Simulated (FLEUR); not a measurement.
# Collinear magnetic orders of 2 ML Fe on Ir(001), 3 substrate layers with FLEUR

A self-consistent run ends on one state, which hangs on the start. Several orders of 2 ML Fe on Ir(001), 3 substrate layers are started in FLEUR and their energies compared.

Calculated with FLEUR MaX-R8.1; PBEsol; all-electron FLAPW film, Dirac cores, scalar-relativistic bands.

**1. The structure**

The cell holds 5 atoms: 3 Ir and 2 Fe. Cell: a = 2.709 Å, b = 2.709 Å, c = 21.248 Å, α = 90.0°, β = 90.0°, γ = 90.0°. Pseudomorphic film on a typed substrate lattice, hard-sphere layer spacings, unrelaxed. Vacuum lies along c.

Coordinates:

```
Ir Fe
1.0
     2.70907    0.00000    0.00000
     0.00000    2.70907    0.00000
     0.00000    0.00000   21.24794
Ir Fe
3 2
Direct
  0.00000 0.00000 0.32944
  0.50000 0.50000 0.41960
  0.00000 0.00000 0.50975
  0.50000 0.50000 0.59350
  0.00000 0.00000 0.67056
```

**2. Run 1 (ferro ++)**

The parallel start comes first: it shows whether parallel moments hold.

inpgen writes inp.xml from crystal.txt; cutoffs, mixing, functional, smearing and local orbitals are then set in the file. The k list default-1 (kpts.xml, not shown) is a Γ-centred 10×10×1 mesh; where the ranks do not divide the number of points, some are split in two of half the weight.

Contents of inp.xml:

```
<?xml version="1.0" encoding="UTF-8" standalone="no"?>
<fleurInput fleurInputVersion="0.39">
   <comment>
      Fe2Ir3
   </comment>
   <calculationSetup>
      <cutoffs Kmax="3.63" Gmax="10.9" GmaxXC="10.9" numbands="0"/>
      <scfLoop itmax="120" minDistance="0.00002" maxIterBroyd="15" imix="Anderson" alpha="0.03" precondParam="0.0" spinf="2.0" sdNocoIR="T"/>
      <coreElectrons ctail="T" frcor="F" kcrel="0" coretail_lmax="0"/>
      <xcFunctional name="PBEs" relativisticCorrections="F"/>
      <magnetism jspins="2"/>
      <soc l_soc="F" theta="0.0" phi="0.0" spav="F"/>
      <expertModes spex="0" secvar="F"/>
      <geometryOptimization l_f="F" forcealpha="1.0" forcemix="BFGS" epsdisp="0.00001" epsforce="0.00001"/>
      <ldaU l_linMix="F" mixParam="0.05" spinf="1.0"/>
   </calculationSetup>
   <cell>
      <bzIntegration valenceElectrons="77.0" mode="hist" fermiSmearingEnergy="0.00293995">
         <kPointListSelection listName="default-1"/>
         <xi:include xmlns:xi="http://www.w3.org/2001/XInclude" href="kpts.xml"> </xi:include>
      </bzIntegration>
      <xi:include xmlns:xi="http://www.w3.org/2001/XInclude" href="sym.xml"> </xi:include>
      <filmLattice scale="1.0" dVac="19.36" dTilda="21.86">
         <bravaisMatrixFilm>
            <row-1>    5.1193965729178723     0.0000000000000000</row-1>
            <row-2>    0.0000000000000000     5.1193965729178723</row-2>
         </bravaisMatrixFilm>
         <vacuumEnergyParameters vacuum="1" spinUp="-.25" spinDown="-.25"/>
         <vacuumEnergyParameters vacuum="2" spinUp="-.25" spinDown="-.25"/>
      </filmLattice>
   </cell>
   <atomSpecies>
      <species name="Iridium (Ir)" element="Ir" atomicNumber="77">
         <mtSphere radius="2.43" gridPoints="803" logIncrement="0.017"/>
         <atomicCutoffs lmax="10" lnonsphr="8"/>
         <electronConfig flipSpins="F">
            <coreConfig>(1s1/2) (2s1/2) (2p1/2) (2p3/2) (3s1/2) (3p1/2) (3p3/2) (4s1/2) (3d3/2) (3d5/2) (4p1/2) (4p3/2) (5s1/2) (4d3/2) (4d5/2) (4f5/2) (4f7/2)</coreConfig>
            <valenceConfig>(5p1/2) (5p3/2) (6s1/2) (5d3/2) (5d5/2)</valenceConfig>
            <stateOccupation state="(5d3/2)" spinUp="1.400000" spinDown="1.400000"/>
            <stateOccupation state="(5d5/2)" spinUp="2.100000" spinDown="2.100000"/>
         </electronConfig>
         <energyParameters s="6" p="6" d="5" f="5"/>
         <lo type="SCLO" l="1" n="5" eDeriv="0"/>
      </species>
      <species name="Iron (Fe) 2.800" element="Fe" atomicNumber="26">
         <mtSphere radius="2.26" gridPoints="747" logIncrement="0.016"/>
         <atomicCutoffs lmax="8" lnonsphr="6"/>
         <electronConfig flipSpins="F">
            <coreConfig>(1s1/2) (2s1/2) (2p1/2) (2p3/2)</coreConfig>
            <valenceConfig>(3s1/2) (3p1/2) (3p3/2) (4s1/2) (3d3/2) (3d5/2)</valenceConfig>
            <stateOccupation state="(3d3/2)" spinUp="1.4" spinDown="1.0"/>
            <stateOccupation state="(3d5/2)" spinUp="3.0" spinDown="0.6"/>
         </electronConfig>
         <energyParameters s="4" p="4" d="3" f="4"/>
         <lo type="SCLO" l="0" n="3" eDeriv="0"/>
         <lo type="SCLO" l="1" n="3" eDeriv="0"/>
      </species>
   </atomSpecies>
   <atomGroups>
      <atomGroup species="Iridium (Ir)">
         <filmPos label="                   1">.0000000000 .0000000000 -6.8482981483</filmPos>
         <force calculate="T" relaxXYZ="TTT"/>
      </atomGroup>
      <atomGroup species="Iridium (Ir)">
         <filmPos label="                   2">1.000/2.000 1.000/2.000 -3.2283641016</filmPos>
         <force calculate="T" relaxXYZ="TTT"/>
      </atomGroup>
      <atomGroup species="Iridium (Ir)">
         <filmPos label="                   3">.0000000000 .0000000000 .3916100978</filmPos>
         <force calculate="T" relaxXYZ="TTT"/>
      </atomGroup>
      <atomGroup species="Iron (Fe) 2.800">
         <filmPos label="                   4">1.000/2.000 1.000/2.000 3.7542049548</filmPos>
         <force calculate="T" relaxXYZ="TTT"/>
      </atomGroup>
      <atomGroup species="Iron (Fe) 2.800">
         <filmPos label="                   5">.0000000000 .0000000000 6.8482981483</filmPos>
         <force calculate="T" relaxXYZ="TTT"/>
      </atomGroup>
   </atomGroups>
   <output dos="F" band="F" slice="F">
      <bandDOS minEnergy="-.5*Htr" maxEnergy="0.5*Htr" sigma="0.015" storeEVData="T"/>
      <plotting iplot="0" polar="F">
         <plot TwoD="T" vec1="  1.0  0.0  0.0" vec2="  0.0  1.0  0.0" vec3="  0.0  0.0  1.0" zero="  0.0  0.0 -0.5" file="plot"/>
      </plotting>
      <moessbauerParams electricFieldGradient="F" isomerShift="F" coreHyperfine="F" valenceHyperfine="F"/>
   </output>
</fleurInput>
```

Contents of crystal.txt:

```
Fe2Ir3
&input film=T cartesian=F /
2.70906800000  0.00000000000  0.00000000000
0.00000000000  2.70906800000  0.00000000000
0.00000000000  0.00000000000  1.00000000000
1.8897261246
1.0 1.0 1.0

5
77 0.00000000000  0.00000000000  -6.84829814826
77 0.50000000000  0.50000000000  -3.22836410162
77 0.00000000000  0.00000000000  0.39161009780
26 0.50000000000  0.50000000000  3.75420495477 : 2.800
26 0.00000000000  0.00000000000  6.84829814826 : 2.800

&kpt div1=10 div2=10 div3=1 gamma=T /
```

Started as:

```bash
$ OMP_NUM_THREADS=1 inpgen -f crystal.txt > inpgen.log  # inp.xml is then edited as shown
$ OMP_NUM_THREADS=1 mpirun -n 8 fleur_MPI > fleur.log
```

Output:

```text
Welcome to FLEUR        (www.flapw.de)
      MaX-Release 8.1          (www.max-centre.eu)

 ========== k-point set info ==========
 Selected k-point list: default-1
 k-point list type: mesh
 0 x 0 x 0
 Number of k points: 24

 ------------Calculation Setup---------------------------
 Number of MPI-tasks      :            8
 Number of PE/node        :            8
 Number of OMP-threads    :            1
 k-points in parallel     :            8
 pe's per k-point         :            1
 No of k-point loops      :            3
 Eigenvalue solver        :       lapack
 Number of basis functions:          510
 Approximate size of matrices (H+S) per k-point:         0.008 GB
 --------------------------------------------------------
 Iteration:     1   Distance:      28.64574746 me/bohr^3
 Iteration:     2   Distance:      43.51162121 me/bohr^3
 Iteration:     3   Distance:      35.95434664 me/bohr^3
 Iteration:     4   Distance:      14.40964879 me/bohr^3
 Iteration:     5   Distance:      14.11364850 me/bohr^3
 Iteration:     6   Distance:      11.64747352 me/bohr^3
 Iteration:     7   Distance:      10.83687205 me/bohr^3
 Iteration:     8   Distance:       8.17973038 me/bohr^3
 Iteration:     9   Distance:       8.92371073 me/bohr^3
 Iteration:    10   Distance:       5.31048872 me/bohr^3
[... 35 iterations left out ...]
 Iteration:    46   Distance:       0.00130024 me/bohr^3
 Iteration:    47   Distance:       0.00049370 me/bohr^3
 Iteration:    48   Distance:       0.00048788 me/bohr^3
 Iteration:    49   Distance:       0.00046466 me/bohr^3
 Iteration:    50   Distance:       0.00019528 me/bohr^3
 Iteration:    51   Distance:       0.00029469 me/bohr^3
 Iteration:    52   Distance:       0.00024019 me/bohr^3
 Iteration:    53   Distance:       0.00007008 me/bohr^3
 Iteration:    54   Distance:       0.00007116 me/bohr^3
 Iteration:    55   Distance:       0.00001872 me/bohr^3

 ********************************************************************
 Run finished successfully
 Stop message:
   all done
 ********************************************************************

--- out.xml (last complete iteration) ---
<iteration numberForCurrentRun="   55" overallNumber="   55">
         [... left out ...]
         <bandgap value="0.0035816313" units="eV"/>
         <sumValenceSingleParticleEnergies value="-85.6405787559" units="Htr"/>
         <FermiEnergy value="-0.1541132243" units="Htr"/>
         <valenceDensity>
            <mtCharges spin="1">
               <mtCharge atomType="1" total="6.5638340" s="0.2265685" p="3.1233282" d="3.1849051" f="0.0224351"/>
               <mtCharge atomType="2" total="6.5885792" s="0.2306722" p="3.1886691" d="3.1190250" f="0.0398898"/>
               <mtCharge atomType="3" total="6.6703912" s="0.2366629" p="3.1833330" d="3.2079947" f="0.0333222"/>
               <mtCharge atomType="4" total="8.6156862" s="1.1789452" p="3.1709367" d="4.2478828" f="0.0139369"/>
               <mtCharge atomType="5" total="8.7668394" s="1.1810663" p="3.1089550" d="4.4679278" f="0.0068341"/>
            </mtCharges>
            <mtCharges spin="2">
               <mtCharge atomType="1" total="6.5370641" s="0.2273556" p="3.1243622" d="3.1560740" f="0.0226281"/>
               <mtCharge atomType="2" total="6.6727048" s="0.2329015" p="3.1882743" d="3.2023236" f="0.0389858"/>
               <mtCharge atomType="3" total="6.5996624" s="0.2440170" p="3.1920239" d="3.1244604" f="0.0309572"/>
               <mtCharge atomType="4" total="6.1617265" s="1.1796898" p="3.1842001" d="1.7831774" f="0.0114068"/>
               <mtCharge atomType="5" total="5.8037820" s="1.1697904" p="3.1050735" d="1.5224854" f="0.0052974"/>
            </mtCharges>
            <spinDependentCharge spin="1" total="41.2361473" interstitial="3.9098625" mtSpheres="37.2053299" vacuum1="0.0572853" vacuum2="0.0636696"/>
            <spinDependentCharge spin="2" total="35.7638530" interstitial="3.8785404" mtSpheres="31.7749397" vacuum1="0.0393486" vacuum2="0.0710243"/>
            <totalCharge value="77.0000002869"/>
         </valenceDensity>
         [... left out ...]
         <allElectronCharges>
            <spinDependentCharge spin="1" total="144.2361473" interstitial="3.9135427" mtSpheres="140.2016439" vacuum1="0.0572853" vacuum2="0.0636754"/>
            <spinDependentCharge spin="2" total="138.7638529" interstitial="3.8822227" mtSpheres="134.7712515" vacuum1="0.0393486" vacuum2="0.0710300"/>
            <totalCharge value="283.0000002296"/>
         </allElectronCharges>
         <magneticMomentsInMTSpheres units="muBohr">
            <globalMagMoment atomType="1" vec="0.00000   0.00000   0.02677"/>
            <localMagMoment atomType="1" vec="0.00000   0.00000   0.02677"/>
            <globalMagMoment atomType="2" vec="0.00000   0.00000  -0.08412"/>
            <localMagMoment atomType="2" vec="0.00000   0.00000  -0.08412"/>
            <globalMagMoment atomType="3" vec="0.00000   0.00000   0.07073"/>
            <localMagMoment atomType="3" vec="0.00000   0.00000   0.07073"/>
            <globalMagMoment atomType="4" vec="0.00000   0.00000   2.45396"/>
            <localMagMoment atomType="4" vec="0.00000   0.00000   2.45396"/>
            <globalMagMoment atomType="5" vec="0.00000   0.00000   2.96306"/>
            <localMagMoment atomType="5" vec="0.00000   0.00000   2.96306"/>
         </magneticMomentsInMTSpheres>
         <moessbauerParams unitsHFF="kG" unitsIS="e/bohr^3" unitsEFG="Htr/bohr^2">
         </moessbauerParams>
         <totalEnergy value="   -56102.4914708232" units="Htr">
            <sumOfEigenvalues value="   -34495.4798802225">
               <coreElectrons value="-34409.8393014666"/>
               <valenceElectrons value="-85.6405787559"/>
            </sumOfEigenvalues>
            <densityCoulombPotentialIntegral value="-96612.2152368696"/>
            <densityEffectivePotentialIntegral value="-98115.3247922496"/>
            <chargeDenXCDenIntegral value="-1141.7361898305"/>
            <FockExchangeEnergyValence value="0.0000000000"/>
            <FockExchangeEnergyCore value="0.0000000000"/>
            <atomTypeDependentContributions atomType="1">
               <electronNucleiInteractionDifferentMTs value="22387.3642132512"/>
               <MadelungTerm value="-22.6075430788"/>
            </atomTypeDependentContributions>
            <atomTypeDependentContributions atomType="2">
               <electronNucleiInteractionDifferentMTs value="22390.1107635019"/>
               <MadelungTerm value="-18.9086455388"/>
            </atomTypeDependentContributions>
            <atomTypeDependentContributions atomType="3">
               <electronNucleiInteractionDifferentMTs value="22390.3447626838"/>
               <MadelungTerm value="-18.9528321751"/>
            </atomTypeDependentContributions>
            <atomTypeDependentContributions atomType="4">
               <electronNucleiInteractionDifferentMTs value="1518.5496415670"/>
               <MadelungTerm value="-4.5742939914"/>
            </atomTypeDependentContributions>
            <atomTypeDependentContributions atomType="5">
               <electronNucleiInteractionDifferentMTs value="1517.3455876946"/>
               <MadelungTerm value="-5.7342911023"/>
            </atomTypeDependentContributions>
            <tkbTimesEntropy value="0.0052750151"/>
            <freeEnergy value="-56102.4967458383"/>
            <extrapolationTo0K value="-56102.4941083308"/>
         </totalEnergy>
         <densityConvergence units="me/bohr^3">
            <chargeDensity spin="1" distance="0.0000068692"/>
            <chargeDensity spin="2" distance="0.0000164004"/>
            <overallChargeDensity distance="0.0000167944"/>
            <spinDensity distance="0.0000187154"/>
         </densityConvergence>
      </iteration>
```

Wall time 71 s (8 MPI ranks of AMD EPYC 9B45 (Zen 5), shared host); peak memory 0.85 GiB; 9.4 min of CPU time.

Spin moment in the muffin-tin sphere by atom:

```csv
atom,spin moment in the muffin-tin sphere (μB)
Ir1,0.03
Ir2,-0.08
Ir3,0.07
Fe4,2.45
Fe5,2.96
```

This step gave:

```
free energy                                                       : -1526626.7083 eV
program's band gap on this mesh (in a metal only a level spacing) : 0.003582 eV
magnetization                                                     : 5.472 μB
final state                                                       : ferromagnetic, with opposed induced moments
```

After 55 cycles the largest moment stands at 2.96 μB.

[end of part 1 of 3]

[Logs and program files are shortened in this print: banners, set-up blocks, solver, clock and traceback lines can be left out without a mark of their own.]

[Logs are printed without paths, hosts, clocks, repeated set-up lines and the standing remarks that a program may print on its own settings, such as how far it seeks lower states.]

[Hosts, paths, dates, database ids (printed as entryN), source tags and the programs' standing remarks are cut or masked in the printed files.]

[Where a cell is said to come from a database of computed structures, the database is the Materials Project.]
